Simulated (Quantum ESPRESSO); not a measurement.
# Grüneisen parameters and expansion of PbS (Fm-3m), part 4 of 6

Aim: how the vibrations of PbS shift with volume, and the expansion that follows.

Quantum ESPRESSO 7.5; DFT LDA, scalar-relativistic, plane waves, GBRV ultrasoft pseudopotentials.

So far. Step 3 (Relaxation): After the last step pw.x solved the final cell once more on a basis chosen for it, which moves the energy without moving the atoms. Step 4 (Ground state at this cell): On a basis chosen for the relaxed cell the pressure is 0.017 GPa, small enough for phonons.

The database entry behind the starting cell differs from later determinations by our own check (about 0.1 % short), so it need not match the best structure at ambient conditions.

## Step 5: A displaced supercell, k-mesh 6×6×6

One atom (for the harmonic constants) or a pair of atoms (for the cubic ones) is moved by a few hundredths of an ångström; the forces on all atoms give a column of force constants. The threshold is tight because the forces are small.

System of this step: PbS. Symmetry: Imm2, No. 44, orthorhombic system. The conventional cell has a = 8.260 Å, b = 11.681 Å, c = 8.260 Å, α = 90.00°, β = 90.00°, γ = 90.00°. Pb has 6 S at 2.91 to 2.93 Å nearest. Pb has 6 S at 2.92 Å nearest. Nearest to Pb lie 6 S at 2.92 Å. Nearest to S lie 6 Pb at 2.92 Å. Farther neighbours and most contacts between anions are not listed.

Input file disp-00001.in:

```
 &control
    calculation='scf',
    prefix='x',
    outdir='./tmp',
    pseudo_dir='./pseudo',
    tprnfor=.true.,
    disk_io='none',
 /
 &system
    ibrav=0,
    nat=16,
    ntyp=2,
    ecutwfc=40.0,
    ecutrho=240.0,
    occupations='smearing',
    smearing='gaussian',
    degauss=0.002,
 /
 &electrons
    conv_thr=1.0d-11,
    mixing_beta=0.7,
    electron_maxstep=100,
 /
ATOMIC_SPECIES
 Pb    207.2000  Pb.upf
 S      32.0600  S.upf
CELL_PARAMETERS angstrom
     0.000000000    5.840624706    5.840624706
     5.840624706    0.000000000    5.840624706
     5.840624706    5.840624706    0.000000000
ATOMIC_POSITIONS crystal
 Pb     0.002421340   0.000000000   0.000000000
 Pb     0.500000000   0.000000000   0.000000000
 Pb     0.000000000   0.500000000   0.000000000
 Pb     0.500000000   0.500000000   0.000000000
 Pb     0.000000000   0.000000000   0.500000000
 Pb     0.500000000   0.000000000   0.500000000
 Pb     0.000000000   0.500000000   0.500000000
 Pb     0.500000000   0.500000000   0.500000000
 S      0.250000000   0.250000000   0.250000000
 S      0.750000000   0.250000000   0.250000000
 S      0.250000000   0.750000000   0.250000000
 S      0.750000000   0.750000000   0.250000000
 S      0.250000000   0.250000000   0.750000000
 S      0.750000000   0.250000000   0.750000000
 S      0.250000000   0.750000000   0.750000000
 S      0.750000000   0.750000000   0.750000000
K_POINTS automatic
 6 6 6 0 0 0
```

On the command line:

```bash
OMP_NUM_THREADS=1 mpirun -n 4 pw.x -nk 4 -in disp-00001.in > disp-00001.out
```

What it wrote:

```text
[banner, memory and clock lines left out]
Program PWSCF v.7.5

     Message from routine setup:
     using ibrav=0 with symmetry is DISCOURAGED, use correct ibrav instead

     G-vector sticks info

     bravais-lattice index     =            0
     lattice parameter (alat)  =      15.6089  a.u.
     unit-cell volume          =    2689.0848 (a.u.)^3
     number of atoms/cell      =           16
     number of atomic types    =            2
     number of electrons       =       160.00
     number of Kohn-Sham states=           96
     kinetic-energy cutoff     =      40.0000  Ry
     charge density cutoff     =     240.0000  Ry
     scf convergence threshold =      1.0E-11
     mixing beta               =       0.7000
     number of iterations used =            8  plain     mixing
     Exchange-correlation=  SLA  PZ   NOGX NOGC
                           (   1   1   0   0   0   0   0)

     celldm(1)=  15.608931  celldm(2)=   0.000000  celldm(3)=   0.000000
     celldm(4)=   0.000000  celldm(5)=   0.000000  celldm(6)=   0.000000

     crystal axes: (cart. coord. in units of alat)
               a(1) = (   0.000000   0.707107   0.707107 )
               a(2) = (   0.707107   0.000000   0.707107 )
               a(3) = (   0.707107   0.707107   0.000000 )

     reciprocal axes: (cart. coord. in units 2 pi/alat)
               b(1) = ( -0.707107  0.707107  0.707107 )
               b(2) = (  0.707107 -0.707107  0.707107 )
               b(3) = (  0.707107  0.707107 -0.707107 )

     PseudoPot. # 1 for Pb read from file:
     ./pseudo/Pb.upf
     Pseudo is Ultrasoft + core correction, Zval = 14.0
     Using radial grid of  899 points,  6 beta functions with:
                l(1) =   0
                l(2) =   0
                l(3) =   1
                l(4) =   1
                l(5) =   2
                l(6) =   2
     Q(r) pseudized with  6 coefficients,  rinner =    1.000   1.000   1.000
                                                       1.000   1.000

     PseudoPot. # 2 for S  read from file:
     ./pseudo/S.upf
     Pseudo is Ultrasoft + core correction, Zval =  6.0
     Using radial grid of  907 points,  6 beta functions with:
                l(1) =   0
                l(2) =   0
                l(3) =   1
                l(4) =   1
                l(5) =   2
                l(6) =   2
     Q(r) pseudized with  8 coefficients,  rinner =    1.300   1.300   1.300
                                                       1.300   1.300

     atomic species   valence    mass     pseudopotential
     Pb               14.00   207.20000     Pb( 1.00)
     S                 6.00    32.06000     S ( 1.00)

      4 Sym. Ops. (no inversion) found

   Cartesian axes

     site n.     atom                  positions (alat units)
         1        Pb     tau(   1) = (   0.0000000   0.0017121   0.0017121  )
         2        Pb     tau(   2) = (   0.0000000   0.3535534   0.3535534  )
         3        Pb     tau(   3) = (   0.3535534   0.0000000   0.3535534  )
         4        Pb     tau(   4) = (   0.3535534   0.3535534   0.7071068  )
         5        Pb     tau(   5) = (   0.3535534   0.3535534   0.0000000  )
         6        Pb     tau(   6) = (   0.3535534   0.7071068   0.3535534  )
         7        Pb     tau(   7) = (   0.7071068   0.3535534   0.3535534  )
         8        Pb     tau(   8) = (   0.7071068   0.7071068   0.7071068  )
         9        S      tau(   9) = (   0.3535534   0.3535534   0.3535534  )
        10        S      tau(  10) = (   0.3535534   0.7071068   0.7071068  )
        11        S      tau(  11) = (   0.7071068   0.3535534   0.7071068  )
        12        S      tau(  12) = (   0.7071068   0.7071068   1.0606602  )
        13        S      tau(  13) = (   0.7071068   0.7071068   0.3535534  )
        14        S      tau(  14) = (   0.7071068   1.0606602   0.7071068  )
        15        S      tau(  15) = (   1.0606602   0.7071068   0.7071068  )
        16        S      tau(  16) = (   1.0606602   1.0606602   1.0606602  )

     number of k points=    46  Gaussian smearing, width (Ry)=  0.0020
                       cart. coord. in units 2pi/alat
        k(    1) = (   0.0000000   0.0000000   0.0000000), wk =   0.0092593
        k(    2) = (   0.1178511   0.1178511  -0.1178511), wk =   0.0370370
        k(    3) = (   0.2357023   0.2357023  -0.2357023), wk =   0.0370370
        k(    4) = (  -0.3535534  -0.3535534   0.3535534), wk =   0.0185185
        k(    5) = (   0.2357023   0.0000000  -0.0000000), wk =   0.0185185
        k(    6) = (   0.3535534   0.1178511  -0.1178511), wk =   0.0370370
        k(    7) = (  -0.2357023  -0.4714045   0.4714045), wk =   0.0370370
        k(    8) = (  -0.1178511  -0.3535534   0.3535534), wk =   0.0370370
        k(    9) = (   0.0000000  -0.2357023   0.2357023), wk =   0.0185185
        k(   10) = (   0.4714045   0.0000000  -0.0000000), wk =   0.0185185
        k(   11) = (  -0.1178511  -0.5892557   0.5892557), wk =   0.0370370
        k(   12) = (  -0.0000000  -0.4714045   0.4714045), wk =   0.0185185
        k(   13) = (  -0.7071068   0.0000000   0.0000000), wk =   0.0092593
        k(   14) = (  -0.2357023  -0.4714045   0.7071068), wk =   0.0740741
        k(   15) = (  -0.1178511  -0.3535534   0.5892557), wk =   0.0740741
        k(   16) = (  -0.7071068   0.2357023   0.0000000), wk =   0.0370370
[...]
k(   39) = (  -0.4714045  -0.2357023  -0.7071068), wk =   0.0740741
        k(   40) = (   0.7071068   0.4714045  -0.2357023), wk =   0.0370370
        k(   41) = (  -0.7071068   0.4714045   0.2357023), wk =   0.0370370
        k(   42) = (  -0.3535534  -0.1178511  -0.5892557), wk =   0.0370370
        k(   43) = (   0.3535534   0.1178511  -0.5892557), wk =   0.0370370
        k(   44) = (  -0.5892557   0.3535534   0.1178511), wk =   0.0740741
        k(   45) = (   0.2357023  -0.7071068   0.0000000), wk =   0.0370370
        k(   46) = (  -0.0000000  -0.2357023  -0.7071068), wk =   0.0370370

     Dense  grid:   168807 G-vectors     FFT dimensions: (  80,  80,  80)

     Smooth grid:    91881 G-vectors     FFT dimensions: (  64,  64,  64)

     Check: negative core charge=   -0.000005

     Initial potential from superposition of free atoms

     starting charge     159.9854, renormalised to     160.0000

     negative rho (up, down):  1.320E-01 0.000E+00
     Starting wfcs are  104 randomized atomic wfcs

     per-process dynamical memory:   359.3 Mb

     Self-consistent Calculation

     iteration #  1     ecut=    40.00 Ry     beta= 0.70
     Davidson diagonalization with overlap
[...]
End of self-consistent calculation

          k = 0.0000 0.0000 0.0000 ( 11575 PWs)   bands (ev):

    -7.9343  -7.9343  -7.9342  -7.7746  -7.7746  -7.7746  -7.7735  -7.7734
    -7.7734  -7.7734  -7.7734  -7.7734  -7.7734  -7.7733  -7.7422  -7.7422
    -7.7422  -7.7405  -7.7405  -7.7405  -7.7404  -7.7332  -7.7332  -7.7015
    -7.7015  -7.7015  -7.6843  -7.6843  -7.6843  -7.6843  -7.6843  -7.6842
    -7.6842  -7.6842  -7.6670  -7.6670  -7.6669  -7.6669  -7.6669  -7.6669
    -4.9400  -3.5251  -3.5251  -3.5248  -3.5247  -2.9999  -2.9998  -2.9997
    -0.1819  -0.1817  -0.1817  -0.1816   1.6560   1.6561   1.6561   3.0193
     3.4176   3.4176   3.4180   5.3097   5.3099   5.3099   5.3099   5.3101
     5.3102   6.6856   6.6861   6.6861   7.1357   7.1357   7.1357   7.1358
     7.1358   7.1359   7.1360   7.1362   9.1011   9.1014   9.1020   9.1020
     9.1603   9.1605   9.1607   9.1611  10.7929  10.7930  10.7930  10.7930
    10.7931  10.7932  10.7934  10.7934  12.6046  12.6047  12.6047  14.2683

          k = 0.1179 0.1179-0.1179 ( 11476 PWs)   bands (ev):

    -7.9231  -7.9230  -7.9229  -7.7823  -7.7821  -7.7820  -7.7708  -7.7708
    -7.7707  -7.7707  -7.7707  -7.7682  -7.7682  -7.7682  -7.7418  -7.7406
    -7.7406  -7.7404  -7.7380  -7.7380  -7.7380  -7.7336  -7.7336  -7.7053
    -7.7053  -7.7053  -7.6907  -7.6907  -7.6906  -7.6880  -7.6880  -7.6836
[...]
k = 0.2357 0.2357-0.2357 ( 11543 PWs)   bands (ev):

[...]
k =-0.3536-0.3536 0.3536 ( 11480 PWs)   bands (ev):

[...]
k = 0.2357 0.0000-0.0000 ( 11490 PWs)   bands (ev):

[...]
k = 0.3536 0.1179-0.1179 ( 11504 PWs)   bands (ev):

[...]
k =-0.2357-0.4714 0.4714 ( 11471 PWs)   bands (ev):

[...]
k =-0.1179-0.3536 0.3536 ( 11495 PWs)   bands (ev):

[...]
k = 0.0000-0.2357 0.2357 ( 11496 PWs)   bands (ev):

[...]
k = 0.4714 0.0000-0.0000 ( 11478 PWs)   bands (ev):

[...]
k =-0.1179-0.5893 0.5893 ( 11478 PWs)   bands (ev):

[...]
k =-0.0000-0.4714 0.4714 ( 11466 PWs)   bands (ev):

[...]
k =-0.7071 0.0000 0.0000 ( 11462 PWs)   bands (ev):

[...]
k =-0.2357-0.4714 0.7071 ( 11489 PWs)   bands (ev):

[...]
k =-0.1179-0.3536 0.5893 ( 11506 PWs)   bands (ev):

[...]
k =-0.7071 0.2357 0.0000 ( 11494 PWs)   bands (ev):

[...]
k = 0.1179 0.1179 0.1179 ( 11476 PWs)   bands (ev):

[...]
k = 0.2357 0.2357 0.2357 ( 11543 PWs)   bands (ev):

[...]
k =-0.3536-0.3536-0.3536 ( 11480 PWs)   bands (ev):

[...]
k =-0.0000 0.2357 0.0000 ( 11490 PWs)   bands (ev):

[...]
k = 0.1179 0.3536 0.1179 ( 11504 PWs)   bands (ev):

[...]
k =-0.1179-0.3536 0.1179 ( 11504 PWs)   bands (ev):

[...]
k =-0.3536-0.1179-0.1179 ( 11504 PWs)   bands (ev):

[...]
k =-0.4714-0.2357-0.4714 ( 11471 PWs)   bands (ev):

[...]
k = 0.4714 0.2357-0.4714 ( 11471 PWs)   bands (ev):

[...]
k = 0.2357 0.4714 0.4714 ( 11471 PWs)   bands (ev):

[...]
k =-0.3536-0.1179-0.3536 ( 11495 PWs)   bands (ev):

[...]
k = 0.3536 0.1179-0.3536 ( 11495 PWs)   bands (ev):

[...]
k = 0.1179 0.3536 0.3536 ( 11495 PWs)   bands (ev):

[...]
k =-0.2357-0.0000-0.2357 ( 11496 PWs)   bands (ev):

[...]
k = 0.0000 0.2357 0.2357 ( 11496 PWs)   bands (ev):

[...]
k =-0.0000 0.4714 0.0000 ( 11478 PWs)   bands (ev):

[...]
k =-0.5893-0.1179-0.5893 ( 11478 PWs)   bands (ev):

[...]
k = 0.5893 0.1179-0.5893 ( 11478 PWs)   bands (ev):

[...]
k = 0.1179 0.5893 0.5893 ( 11478 PWs)   bands (ev):

[...]
k =-0.4714-0.0000-0.4714 ( 11466 PWs)   bands (ev):

[...]
k = 0.0000 0.4714 0.4714 ( 11466 PWs)   bands (ev):

[...]
k =-0.0000-0.7071 0.0000 ( 11462 PWs)   bands (ev):

[...]
k =-0.4714-0.2357-0.7071 ( 11489 PWs)   bands (ev):

[...]
k = 0.7071 0.4714-0.2357 ( 11489 PWs)   bands (ev):

[...]
k =-0.7071 0.4714 0.2357 ( 11489 PWs)   bands (ev):

[...]
k =-0.3536-0.1179-0.5893 ( 11506 PWs)   bands (ev):

[...]
k = 0.3536 0.1179-0.5893 ( 11506 PWs)   bands (ev):

[...]
k =-0.5893 0.3536 0.1179 ( 11506 PWs)   bands (ev):

[...]
k = 0.2357-0.7071 0.0000 ( 11494 PWs)   bands (ev):

[...]
k =-0.0000-0.2357-0.7071 ( 11494 PWs)   bands (ev):

[...]
-7.7000  -7.6997  -7.6996  -7.6996  -7.6876  -7.6876  -7.6727  -7.6726
    -4.0997  -4.0934  -3.9021  -3.9018  -3.2816  -3.2813  -3.0393  -3.0385
     0.4618   0.4619   0.6375   0.6377   0.9377   0.9378   1.4187   1.4206
     4.3389   4.3441   4.6149   4.6150   4.7946   4.7992   5.4641   5.4641
     5.8241   5.8281   6.0377   6.0381   6.3296   6.3309   6.8632   6.8633
     7.3692   7.3704   7.9210   7.9211   7.9554   7.9562   8.0599   8.0600
    10.5442  10.5443  10.6544  10.6544  10.9135  10.9138  11.1853  11.1886
    11.7392  11.7392  12.3134  12.3135  13.0689  13.0705  13.0894  13.0910

     the Fermi energy is     9.1311 ev

!    total energy              =   -1505.58850337 Ry
     estimated scf accuracy    <          4.1E-12 Ry
     smearing contrib. (-TS)   =      -0.00001289 Ry
     internal energy E=F+TS    =   -1505.58849048 Ry

     The total energy is F=E-TS. E is the sum of the following terms:
     one-electron contribution =    -274.32701859 Ry
     hartree contribution      =     244.79283771 Ry
     xc contribution           =    -572.37657452 Ry
     ewald contribution        =    -903.67773508 Ry

     convergence has been achieved in  16 iterations

     negative rho (up, down):  1.288E-01 0.000E+00

     Forces acting on atoms (cartesian axes, Ry/au):

     atom    1 type  1   force =    -0.00000000   -0.00172903   -0.00172903
     atom    2 type  1   force =     0.00000000    0.00078532    0.00078532
     atom    3 type  1   force =     0.00061028    0.00000001    0.00017494
     atom    4 type  1   force =    -0.00061028    0.00017494    0.00000001
     atom    5 type  1   force =     0.00061028    0.00017494    0.00000001
     atom    6 type  1   force =    -0.00061028    0.00000001    0.00017494
     atom    7 type  1   force =    -0.00000000   -0.00043569   -0.00043569
     atom    8 type  1   force =    -0.00000000    0.00081588    0.00081588
     atom    9 type  2   force =    -0.00000045   -0.00006710   -0.00006710
     atom   10 type  2   force =    -0.00000247    0.00003227    0.00003227
     atom   11 type  2   force =    -0.00000000    0.00013503    0.00003285
     atom   12 type  2   force =    -0.00000000    0.00003129    0.00008412
     atom   13 type  2   force =    -0.00000000    0.00003285    0.00013503
     atom   14 type  2   force =    -0.00000000    0.00008412    0.00003129
     atom   15 type  2   force =     0.00000247    0.00003227    0.00003227
     atom   16 type  2   force =     0.00000045   -0.00006710   -0.00006710

     Total force =     0.003258     Total SCF correction =     0.000008
     Message from routine punch:
     Nothing written, as per user request (disk_io='none')
```

Elapsed: 15 min, on 4 MPI ranks of Arm Neoverse V2, shared host; 59 min of CPU time.

This step gave:

| Item | Value |
| --- | --- |
| gap on the k-mesh | 0.05830 eV |

## Step 6: Forces on a displaced cell, k-mesh 6×6×6

One atom (for the harmonic constants) or a pair of atoms (for the cubic ones) is moved by a few hundredths of an ångström; the forces on all atoms give a column of force constants. The threshold is tight because the forces are small.

disp-00002.in, as its differences from disp-00001.in of step 5:

```diff
@@ -31,3 +31,3 @@
 ATOMIC_POSITIONS crystal
- Pb     0.002421340   0.000000000   0.000000000
+ Pb     0.000000000   0.000000000   0.000000000
  Pb     0.500000000   0.000000000   0.000000000
@@ -39,3 +39,3 @@
  Pb     0.500000000   0.500000000   0.500000000
- S      0.250000000   0.250000000   0.250000000
+ S      0.252421340   0.250000000   0.250000000
  S      0.750000000   0.250000000   0.250000000
```

On the command line:

```bash
OMP_NUM_THREADS=1 mpirun -n 4 pw.x -nk 4 -in disp-00002.in > disp-00002.out
```

What it wrote:

```text
[banner, memory and clock lines left out]
Program PWSCF v.7.5

     Message from routine setup:
     using ibrav=0 with symmetry is DISCOURAGED, use correct ibrav instead

     G-vector sticks info

     bravais-lattice index     =            0
     lattice parameter (alat)  =      15.6089  a.u.
     unit-cell volume          =    2689.0848 (a.u.)^3
     number of atoms/cell      =           16
     number of atomic types    =            2
[...]
atom    2 type  1   force =    -0.00000129    0.00003184    0.00003184
     atom    3 type  1   force =    -0.00000000    0.00008484    0.00003192
[...]
atom   15 type  2   force =     0.00000000   -0.00012739   -0.00012739
     atom   16 type  2   force =    -0.00000000    0.00124896    0.00124896

     Total force =     0.003150     Total SCF correction =     0.000011
     Message from routine punch:
     Nothing written, as per user request (disk_io='none')
[key lines of the parts left out:]
!    total energy              =   -1505.58849358 Ry
the Fermi energy is     9.1311 ev
convergence has been achieved in  20 iterations
```

The job ended after 16 min (4 MPI ranks; 63 min of CPU time).

(Continued in part 5 of 6.)

[Logs are printed without paths, hosts, clocks, repeated set-up lines and the standing remarks that a program may print on its own settings, such as how far it seeks lower states.]

[Hosts, paths, dates, database ids (printed as entryN), source tags and the programs' standing remarks are cut or masked in the printed files.]

[A step with changed settings may run another functional than the one named; its input shows which.]

[Of the runs on displaced cells, only some may be shown.]
